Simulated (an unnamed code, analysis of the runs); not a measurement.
# A homologous series of junctions, from (CH2)3 chain with methyl sulfide ends, between Au (111) faces with adatoms, part 2 of 3

Wanted: G and thermopower along the series, and a fit against length.

unnamed code; DFT PBE, plane waves, PAW; relaxation of a junction, electrodes held but for their tips (the session's first sound run).

So far. Step 2 (Relaxation of the scattering region, 93 atoms, molecule …): The largest force component on a free atom ends at 0.024 eV/Å, under the limit of 0.05. The apex atoms end 9.36 Å apart, and their nearest bridge atoms lie at 2.36 Å (Au–S) and 2.36 Å (Au–S).

## Step 3: The open system, 93 atoms, molecule alkane C3, methyl sulfide ends, units 3

This step: DFT PBE, plane waves, PAW; transmission of a junction between electrodes (unnamed code).

The cell is now read as a scatterer between two semi-infinite leads, named by two sites one period apart. The scattering states in its self-consistent potential are matched to the leads' states at each energy. A mesh across the current samples the surface zone of the faces.

input.yaml reads:

```yaml
crystal:
  lattice:
    - [8.8246926292, 0.0, 0.0]
    - [4.4123463146, 7.6424079975, 0.0]
    - [0.0, 0.0, 30.5022640283]
  atoms:
    - { symbol: Au, position: [0.722222222, 0.722222222, 0.0] }
    - { symbol: Au, position: [0.722222222, 0.055555556, 0.0] }
    - { symbol: Au, position: [0.722222222, 0.388888889, 0.0] }
    - { symbol: Au, position: [0.055555556, 0.722222222, 0.0] }
    - { symbol: Au, position: [0.055555556, 0.055555556, 0.0] }
    - { symbol: Au, position: [0.055555556, 0.388888889, 0.0] }
    - { symbol: Au, position: [0.388888889, 0.722222222, 0.0] }
    - { symbol: Au, position: [0.388888889, 0.055555556, 0.0] }
    - { symbol: Au, position: [0.388888889, 0.388888889, 0.0] }
    - { symbol: Au, position: [0.833333333, 0.833333333, 0.078740946] }
    - { symbol: Au, position: [0.833333333, 0.166666667, 0.078740946] }
    - { symbol: Au, position: [0.833333333, 0.5, 0.078740946] }
    - { symbol: Au, position: [0.166666667, 0.833333333, 0.078740946] }
    - { symbol: Au, position: [0.166666667, 0.166666667, 0.078740946] }
    - { symbol: Au, position: [0.166666667, 0.5, 0.078740946] }
    - { symbol: Au, position: [0.5, 0.833333333, 0.078740946] }
    - { symbol: Au, position: [0.5, 0.166666667, 0.078740946] }
    - { symbol: Au, position: [0.5, 0.5, 0.078740946] }
    - { symbol: Au, position: [0.944444444, 0.944444444, 0.157481892] }
    - { symbol: Au, position: [0.944444444, 0.277777778, 0.157481892] }
    - { symbol: Au, position: [0.944444444, 0.611111111, 0.157481892] }
    - { symbol: Au, position: [0.277777778, 0.944444444, 0.157481892] }
    - { symbol: Au, position: [0.277777778, 0.277777778, 0.157481892] }
    - { symbol: Au, position: [0.277777778, 0.611111111, 0.157481892] }
    - { symbol: Au, position: [0.611111111, 0.944444444, 0.157481892] }
    - { symbol: Au, position: [0.611111111, 0.277777778, 0.157481892] }
    - { symbol: Au, position: [0.611111111, 0.611111111, 0.157481892] }
    - { symbol: Au, position: [0.055555556, 0.055555556, 0.236222838] }
    - { symbol: Au, position: [0.055555556, 0.388888889, 0.236222838] }
    - { symbol: Au, position: [0.055555556, 0.722222222, 0.236222838] }
[... 57 atom lines left out ...]
    - { symbol: Au, position: [0.944444444, 0.611111111, 0.921259054] }
    - { symbol: Au, position: [0.944444444, 0.944444444, 0.921259054] }
    - { symbol: Au, position: [0.944444444, 0.277777778, 0.921259054] }
    - { symbol: Au, position: [0.277777778, 0.611111111, 0.921259054] }
    - { symbol: Au, position: [0.277777778, 0.944444444, 0.921259054] }
    - { symbol: Au, position: [0.277777778, 0.277777778, 0.921259054] }
kpoints:
  mp_grid: { grid: [4, 4, 1] }
scf:
  occupations: { method: fermi_dirac, width: 0.1 }
hamiltonian:
  xc: pbe
output:
  transmission: { leads: [[84, 0]], e_range: [-0.7, 0.7], de: 0.035, kmesh: [4, 4] }
  dos: { projected: true, e_range: [-5, 4] }
  write_potential: true
  write_density: true
  volumetric_format: npy
```

Atom lines that are left out differ too.

On the command line:

```
$ dft run input.yaml --threads 16 --pin off --max-ram 61440MiB --backend cuda --events-out ev --progress --plain --runs-dir out --max-vram 78GiB
```

Numbers of over 12 decimals in the logs are rounded to 6 here.

The program printed:

```text
[...]
Crystal: 93 atoms, lattice volume = 2057.131 Å³
Basis set: ecut = 420 eV, 40103 PW (Γ)
Bands: 870, of which v1, the nominal top of the filled ones, is band 725 counted from 1 (724 counted from 0)
Symmetry: 1 space group operations
[...]
k-points: 10 of 16 (time reversal used)
[...]
SCF iter   1: F=—  HF=-976296.496369 eV  |F-HF|=—  |Δ(HF+E_count)|=         —  Δρ=3.70e-3  dr2=9.79e0  ethr=1.77e-3  ⟨swp⟩=6.0  Hψ=33281  notcnv=0  defer=130
[...]
SCF iter   9: F=-976296.216922 eV  HF=-976296.216922 eV  |F-HF|=2.70e-8  |Δ(HF+E_count)|=   4.17e-8  Δρ=1.07e-6  dr2=4.58e-8  ethr=6.90e-12  ⟨swp⟩=11.9  Hψ=38396  notcnv=0
SCF 1 converged in 9 iterations: F = -976296.216922 eV  dr2 = 4.58e-8
[...]
transmission: 47 of 470 steps passed
transmission: 103 of 470 steps passed
[...]
transmission: 423 of 470 steps passed
[...]
SCF converged after 9 iterations
[...]
--- Transmission ---
  basis      : 595 plane waves across, 47 finite elements along
  points     : 10, standing for a mesh of 4 x 4
  on the GPU : 10 of these points
  filling    : by the input's occupations and mesh, since the crystals that have channels conduct as metals do. If one of these is a semiconductor, that mesh has misplaced its level
  energies   : 41 from -0.700000 to 0.700000 eV about the Fermi level, 0.035000 eV apart; the leads are filled to 0.000000 eV, and channels, transmission and decay are at 0.000000 eV
  crystal 0  : Au9, at the sites [84, 0], period 2.4018 Å, over 19.21 Å; its Hamiltonian steps by up to 23.6 meV
    offset         : up to 0.0000 Å between an atom of the period and one for which it stands
    filled         : 0.2 meV under the level at which it is neutral
    channels       : 7.687500e0 a spin
    conductance    : 8.8247e14 S/m² at 300 K; may be off by some 0.0 % by where its bands' edges are placed, 11.4 % from the k-mesh, 0.0 % from the distance to neutral
  junction   : crystal 0 to crystal 0, -0.50 to 27.60 Å
    transmission   : 8.324376e-3 a spin
    conductance    : 9.6222e11 S/m² at 300 K (7.5509e11 on every other point, 9.6107e11 on every other energy)
    error estimate : 0.1 % from the energy spacing and 11.5 % from band edges of the leads and from resonances (wavevectors taken as independent; lower de), 48.2 % from the k-mesh, 3.9 % from the steps of its leads' Hamiltonians or their offsets (lay more layers), 0.0 % from the distance to neutral
    resistance     : 1.0381e0 Ω µm² beyond half of each lead's own
```

Wall time 3.1 min (1 × NVIDIA GB200 with 16 threads of Arm Neoverse V2, shared host); peak memory 18 GiB; 23 min of CPU time.

Reading the cycles: dr2 is the Hartree energy of the density residual (eV), the measure of convergence; HF is the Harris–Foulkes estimate of the energy, which meets the free energy F at convergence.

Numbers from this step:

| Quantity | Value |
| --- | --- |
| energy at zero smearing | -976295.7412 eV |
| transmission at the energy nearest the Fermi level, one spin | 0.008324 |
| step of the lead's Hamiltonian | 23.6 meV |
| conductance of the junction | 0.008375 G₀ |
| conductance of the bulk lead, a 3×3 cell, mean over the mesh | 7.681 G₀ |
| channels of the bulk lead, one spin, mean over the mesh | 7.688 |

Table of transmission, one spin by energy, zero at the Fermi level:

energy (eV), transmission, one spin and a bar from the least value:
```
   -0.700     0.0082 ########
   -0.665     0.0083 ########
   -0.595     0.0092 ##########
   -0.560     0.0102 ############
   -0.490     0.0145 ######################
   -0.455     0.0144 ######################
   -0.420     0.0115 ###############
   -0.350     0.0081 #######
   -0.315     0.0079 #######
   -0.280     0.0078 #######
   -0.210     0.0079 #######
   -0.175     0.0080 #######
   -0.105     0.0080 #######
   -0.070     0.0081 #######
   -0.035     0.0082 ########
    0.000     0.0083 ########
    0.035     0.0085 ########
    0.070     0.0088 #########
    0.105     0.0090 ##########
    0.175     0.0106 #############
    0.210     0.0145 ######################
    0.245     0.0181 ##############################
    0.280     0.0089 #########
    0.315     0.0060 ###
    0.350     0.0052 #
    0.420     0.0049 
    0.455     0.0048 
    0.490     0.0048 
    0.560     0.0049 
    0.595     0.0049 
    0.665     0.0051 #
    0.700     0.0052 #
```

Table of open channels of the lead, one spin by energy, zero at the Fermi level:

| energy (eV) | open channels of the lead, one spin |
| --- | --- |
| -0.700 | 5.69 |
| -0.630 | 5.81 |
| -0.560 | 5.81 |
| -0.490 | 5.81 |
| -0.420 | 6.56 |
| -0.350 | 6.56 |
| -0.315 | 7.31 |
| -0.245 | 7.69 |
| -0.175 | 7.69 |
| -0.105 | 7.69 |
| -0.035 | 7.69 |
| 0.000 | 7.69 |
| 0.035 | 7.69 |
| 0.105 | 7.69 |
| 0.175 | 7.69 |
| 0.245 | 7.31 |
| 0.315 | 7.31 |
| 0.350 | 7.31 |
| 0.420 | 7.31 |
| 0.490 | 7.31 |
| 0.560 | 7.31 |
| 0.630 | 7.31 |
| 0.700 | 7.31 |

The planar mean of the electrostatic potential energy, less the Fermi level oscillates, so the rows of the table below give means over windows of 2.47 Å about each position, cut where the curve ends. Its first 14 maxima inside the range that stand out by 2 % of the span (Å: eV): 1.1: 0.823, 3.5: 0.835, 6.1: 0.893, 8.8: 2.82, 10.3: 2.78, 12.3: 1.90, 13.4: 2.21, 14.8: 2.13, 16.0: 2.01, 17.7: 2.66, 19.5: 2.89, 22.2: 0.834, 24.4: 0.849, 26.8: 0.832. Its minima: 2.4: -16.2, 4.9: -15.8, 7.3: -15.6, 9.5: 2.14, 11.3: 0.538, 12.7: 0.983, 14.1: 0.901, 15.3: 1.11, 16.9: 0.486, 18.6: 2.12, 20.9: -16.0, 23.3: -16.2, 25.7: -16.2, 28.0: -15.8.

Planar mean of the electrostatic potential energy, less the Fermi level against z; means over each step:

z (Å), planar mean of the electrostatic potential energy, less the Fermi level (eV) and a bar from the least value:
```
     1.24       -8.1 
     3.71       -8.0 
     6.17       -8.0 
     8.64       -0.8 #####################
    11.11        1.7 ############################
    13.58        1.6 ############################
    16.05        1.3 ###########################
    18.52        2.4 ##############################
    20.99       -7.3 ##
    23.46       -7.6 #
    25.93       -7.6 #
    28.40       -7.7 #
```

By hand: the program gives 9.6222 × 10^11 S/m² over the cell's cross-section of 67.44 Å² = 6.744 × 10^-19 m², so one cell conducts 6.489 × 10^-7 S. Divided by G0 = 2e²/h = 7.748 × 10^-5 S this is 0.00838 G0, a resistance of 1541 kΩ.

The conductance is 0.00838 G₀. The value hangs on where a semilocal functional puts the molecule's levels, which is known only roughly. The lead's Hamiltonian steps by 23.6 meV, which the program lets pass, though it counts in the error estimate. The largest term of the program's error estimate is 48 %, from the k-mesh.

## Step 4: Conductance and thermopower from T(E), 93 atoms

This step: Landauer integrals over the computed T(E), interpolated linearly between its energies (analysis of the runs above).

Conductance and thermopower are moments of T(E) over the thermal window; sliding the window along E stands for a gate that leaves T(E) rigid.

Numbers from this step:

```
conductance at 300 K, interpolated from T(E) : 0.008381 G₀
thermopower at 300 K                         : -4.478 μV/K
Lorenz number over L0                        : 1.025
```

T(E) held rigid; rough near sharp steps of T(E). The conductance at 300 K by shift of the leads' level:

| shift of the leads' level (eV) | conductance at 300 K (G₀) |
| --- | --- |
| -0.350 | 0.00876 |
| -0.300 | 0.00806 |
| -0.250 | 0.00791 |
| -0.200 | 0.00793 |
| -0.150 | 0.00800 |
| -0.100 | 0.00808 |
| -0.050 | 0.00820 |
| 0.000 | 0.00838 |
| 0.050 | 0.00870 |
| 0.100 | 0.00930 |
| 0.150 | 0.0106 |
| 0.200 | 0.0127 |
| 0.250 | 0.0126 |
| 0.300 | 0.00871 |
| 0.350 | 0.00603 |

T(E) held rigid; rough near sharp steps of T(E). Thermopower at 300 K against shift of the leads' level:

| shift of the leads' level (eV) | thermopower at 300 K (μV/K) |
| --- | --- |
| -0.350 | 19.8 |
| -0.300 | 7.43 |
| -0.250 | 1.27 |
| -0.200 | -0.722 |
| -0.150 | -1.30 |
| -0.100 | -1.81 |
| -0.050 | -2.71 |
| 0.000 | -4.48 |
| 0.050 | -7.76 |
| 0.100 | -14.1 |
| 0.150 | -22.9 |
| 0.200 | -14.8 |
| 0.250 | 25.6 |
| 0.300 | 56.7 |
| 0.350 | 40.9 |

The two levels move by half the bias each and T(E) is held rigid. Current from the zero-bias T(E) against bias:

| bias (V) | current from the zero-bias T(E) (μA) |
| --- | --- |
| 0.000 | 0 |
| 0.100 | 0.0651 |
| 0.200 | 0.131 |
| 0.300 | 0.201 |
| 0.400 | 0.277 |
| 0.500 | 0.358 |
| 0.600 | 0.430 |
| 0.700 | 0.490 |
| 0.800 | 0.549 |

By hand, Mott's formula: S = −(π²k²T/3e) d ln T/dE, and π²k²T/3e = 7.33 μV/K × eV at 300 K. The computed T is 0.00813 at -0.070 eV and 0.00880 at +0.070 eV, so d ln T/dE ≈ 0.561 per eV and S ≈ -4.11 μV/K, against -4.48 from the integrals.

The thermopower is -4.48 μV/K. The Lorenz ratio is 1.03, where the Wiedemann-Franz law gives 1. These values rest on a semilocal level alignment and on the mesh across the current. Moving the level by up to 0.1 eV either way gives -14 to -1.8 μV/K.

## Step 5: Relaxing the junction, 99 atoms, molecule alkane C5, methyl sulfide ends, units 5

This step: DFT PBE, plane waves, PAW; relaxation of a junction, electrodes held but for their tips (unnamed code).

System of this step: (CH2)5 chain with methyl sulfide ends, between Au (111) faces with adatoms. The cell holds 99 atoms: 74 Au, 2 S, 7 C and 16 H. Cell: a = 8.825 Å, b = 8.825 Å, c = 32.635 Å, α = 90.0°, β = 90.0°, γ = 60.0°. Electrodes: Au (111) 3x3 face with an adatom; the apex atoms were set 11.355 Å apart; the free molecule is CSCCCCCSC. Regions: lower lead, 37 atoms (37 Au); bridge, 25 atoms (2 S, 7 C and 16 H); upper lead, 37 atoms (37 Au). The structure is stacked along c, and the current runs across the ab planes.

The bridge and the electrodes' tips relax, while 72 atoms stay at the lead's spacing, so that the ends still repeat as a lead.

input.yaml reads:

```yaml
crystal:
  lattice:
    - [8.8246926292, 0.0, 0.0]
    - [4.4123463146, 7.6424079975, 0.0]
    - [0.0, 0.0, 32.6347339312]
  atoms:
    - { symbol: Au, position: [0.722222222, 0.722222222, 0.0] }
    - { symbol: Au, position: [0.722222222, 0.055555556, 0.0] }
    - { symbol: Au, position: [0.722222222, 0.388888889, 0.0] }
    - { symbol: Au, position: [0.055555556, 0.722222222, 0.0] }
    - { symbol: Au, position: [0.055555556, 0.055555556, 0.0] }
    - { symbol: Au, position: [0.055555556, 0.388888889, 0.0] }
    - { symbol: Au, position: [0.388888889, 0.722222222, 0.0] }
    - { symbol: Au, position: [0.388888889, 0.055555556, 0.0] }
    - { symbol: Au, position: [0.388888889, 0.388888889, 0.0] }
    - { symbol: Au, position: [0.833333333, 0.833333333, 0.073595732] }
    - { symbol: Au, position: [0.833333333, 0.166666667, 0.073595732] }
    - { symbol: Au, position: [0.833333333, 0.5, 0.073595732] }
    - { symbol: Au, position: [0.166666667, 0.833333333, 0.073595732] }
    - { symbol: Au, position: [0.166666667, 0.166666667, 0.073595732] }
    - { symbol: Au, position: [0.166666667, 0.5, 0.073595732] }
    - { symbol: Au, position: [0.5, 0.833333333, 0.073595732] }
    - { symbol: Au, position: [0.5, 0.166666667, 0.073595732] }
    - { symbol: Au, position: [0.5, 0.5, 0.073595732] }
    - { symbol: Au, position: [0.944444444, 0.944444444, 0.147191463] }
    - { symbol: Au, position: [0.944444444, 0.277777778, 0.147191463] }
    - { symbol: Au, position: [0.944444444, 0.611111111, 0.147191463] }
    - { symbol: Au, position: [0.277777778, 0.944444444, 0.147191463] }
    - { symbol: Au, position: [0.277777778, 0.277777778, 0.147191463] }
    - { symbol: Au, position: [0.277777778, 0.611111111, 0.147191463] }
    - { symbol: Au, position: [0.611111111, 0.944444444, 0.147191463] }
    - { symbol: Au, position: [0.611111111, 0.277777778, 0.147191463] }
    - { symbol: Au, position: [0.611111111, 0.611111111, 0.147191463] }
    - { symbol: Au, position: [0.055555556, 0.055555556, 0.220787195] }
    - { symbol: Au, position: [0.055555556, 0.388888889, 0.220787195] }
    - { symbol: Au, position: [0.055555556, 0.722222222, 0.220787195] }
[... 63 atom lines left out ...]
    - { symbol: Au, position: [0.944444444, 0.611111111, 0.926404268] }
    - { symbol: Au, position: [0.944444444, 0.944444444, 0.926404268] }
    - { symbol: Au, position: [0.944444444, 0.277777778, 0.926404268] }
    - { symbol: Au, position: [0.277777778, 0.611111111, 0.926404268] }
    - { symbol: Au, position: [0.277777778, 0.944444444, 0.926404268] }
    - { symbol: Au, position: [0.277777778, 0.277777778, 0.926404268] }
kpoints:
  mp_grid: { grid: [2, 2, 1] }
scf:
  occupations: { method: fermi_dirac, width: 0.1 }
hamiltonian:
  xc: pbe
relax:
  constraints:
    - { sites: [0, 1, 2, 3, 4, 5, 6, 7, 8, 9, 10, 11, 12, 13, 14, 15, 16, 17, 18, 19, 20, 21, 22, 23, 24, 25, 26, 27, 28, 29, 30, 31, 32, 33, 34, 35, 63, 64, 65, 66, 67, 68, 69, 70, 71, 72, 73, 74, 75, 76, 77, 78, 79, 80, 81, 82, 83, 84, 85, 86, 87, 88, 89, 90, 91, 92, 93, 94, 95, 96, 97, 98] }
  f_tol: 0.05
  max_steps: 35
```

The program printed:

```text
[...]
Crystal: 99 atoms, lattice volume = 2200.949 Å³
Basis set: ecut = 420 eV, 42967 PW (Γ), exchange–correlation on 120×120×450 points (8 copies of the dense FFT grid, shifted against one another)
Bands: 878, of which v1, the nominal top of the filled ones, is band 731 counted from 1 (730 counted from 0)
Symmetry: 1 space group operations
[...]
k-points: 4
[...]
- { symbol: Au, position: [0.277778, 0.944444, 0.705617] }
    - { symbol: Au, position: [0.611111, 0.277777778, 0.705617] }
    - { symbol: Au, position: [0.611111111, 0.611111111, 0.705617] }
    - { symbol: Au, position: [0.611111, 0.944444, 0.705617] }
    - { symbol: Au, position: [0.944444, 0.277777778, 0.705617] }
[...]
- { symbol: Au, position: [0.944444, 0.277777778, 0.926404] }
    - { symbol: Au, position: [0.277778, 0.611111111, 0.926404] }
    - { symbol: Au, position: [0.277778, 0.944444, 0.926404] }
    - { symbol: Au, position: [0.277778, 0.277777778, 0.926404] }
[key lines of the parts left out:]
SCF converged after 8 iterations
```

It took 13 s on 1 × NVIDIA GB200 with 16 threads; peak memory 1.9 GiB.

Relaxation path:

| step | energy less that of the first step (eV) | largest force component (eV/Å) |
| --- | --- | --- |
| 1 | 0.0000 | 0.6337 |
| 2 | -0.0815 | 0.6088 |
| 3 | -0.1214 | 0.1453 |
| 4 | -0.0312 | 1.0155 |
| 5 | -0.1286 | 0.0540 |
| 6 | -0.1342 | 0.0383 |

Relaxation step 4 was tried and not accepted.

The atoms that moved most (Å):

| atom | dx | dy | dz | length |
| --- | --- | --- | --- | --- |
| H62 | 0.006 | 0.015 | 0.293 | 0.293 |
| H48 | 0.255 | 0.060 | -0.129 | 0.292 |
| S38 | 0.240 | -0.091 | 0.055 | 0.262 |
| H51 | 0.170 | -0.149 | 0.094 | 0.245 |
| H61 | 0.107 | -0.068 | 0.184 | 0.223 |
| C40 | 0.153 | -0.124 | 0.105 | 0.223 |
| H50 | 0.118 | -0.136 | 0.105 | 0.208 |
| H54 | 0.102 | 0.009 | 0.175 | 0.203 |

The largest force component on a free atom ends at 0.038 eV/Å, under the limit of 0.05. The apex atoms end 11.46 Å apart, and their nearest bridge atoms lie at 2.39 Å (Au–S) and 2.37 Å (Au–S).

## Step 6: The open system, 99 atoms, molecule alkane C5, methyl sulfide ends, units 5

This step: DFT PBE, plane waves, PAW; transmission of a junction between electrodes (unnamed code).

The transmission is computed for this geometry in the same way.

input.yaml, as its differences from that of step 5:

```diff
@@ -44,3 +44,3 @@
 kpoints:
-  mp_grid: { grid: [2, 2, 1] }
+  mp_grid: { grid: [4, 4, 1] }
 scf:
@@ -49,6 +49,7 @@
   xc: pbe
-relax:
-  constraints:
-    - { sites: [0, 1, 2, 3, 4, 5, 6, 7, 8, 9, 10, 11, 12, 13, 14, 15, 16, 17, 18, 19, 20, 21, 22, 23, 24, 25, 26, 27, 28, 29, 30, 31, 32, 33, 34, 35, 63, 64, 65, 66, 67, 68, 69, 70, 71, 72, 73, 74, 75, 76, 77, 78, 79, 80, 81, 82, 83, 84, 85, 86, 87, 88, 89, 90, 91, 92, 93, 94, 95, 96, 97, 98] }
-  f_tol: 0.05
-  max_steps: 35
+output:
+  transmission: { leads: [[90, 0]], e_range: [-0.7, 0.7], de: 0.035, kmesh: [4, 4] }
+  dos: { projected: true, e_range: [-5, 4] }
+  write_potential: true
+  write_density: true
+  volumetric_format: npy
```

Atom lines that are left out differ too.

The program printed:

```text
[...]
Crystal: 99 atoms, lattice volume = 2200.949 Å³
Basis set: ecut = 420 eV, 42967 PW (Γ)
Bands: 878, of which v1, the nominal top of the filled ones, is band 731 counted from 1 (730 counted from 0)
Symmetry: 1 space group operations
[...]
k-points: 10 of 16 (time reversal used)
[...]
transmission: 450 of 500 steps passed
[...]
SCF converged after 9 iterations
[...]
--- Transmission ---
  basis      : 595 plane waves across, 50 finite elements along
  points     : 10, standing for a mesh of 4 x 4
  on the GPU : 10 of these points
[...]
filled         : 0.4 meV under the level at which it is neutral
    channels       : 7.687500e0 a spin
[...]
junction   : crystal 0 to crystal 0, -0.50 to 29.73 Å
    transmission   : 1.264675e-4 a spin
[...]
resistance     : 6.8230e1 Ω µm² beyond half of each lead's own
```

Elapsed: 4.1 min, on 1 × NVIDIA GB200 with 16 threads; peak memory 19 GiB.

The conductance is 1.3e-4 G₀. The conductance is 0.015 times that of the last run that gave one. This chain holds gauche bonds, so it is not the stretched conformer. The lead's Hamiltonian steps by 24.6 meV, which the program lets pass, though it counts in the error estimate. The largest term of the program's error estimate is 473 %, from band edges of the leads and from resonances.

## Step 7: Landauer integrals, 99 atoms

This step: Landauer integrals over the computed T(E), interpolated linearly between its energies (analysis of the runs above).

The thermopower is -14.4 μV/K. The Lorenz ratio is 1.04, where the Wiedemann-Franz law gives 1. These values rest on a semilocal level alignment and on the mesh across the current. Moving the level by up to 0.1 eV either way gives -26 to -11 μV/K.

(Part 2 of 3 ends here.)

[Logs are printed without paths, hosts, clocks, repeated set-up lines and the standing remarks that a program may print on its own settings, such as how far it seeks lower states.]

[Hosts, paths, dates, database ids (printed as entryN), source tags and the programs' standing remarks are cut or masked in the printed files.]
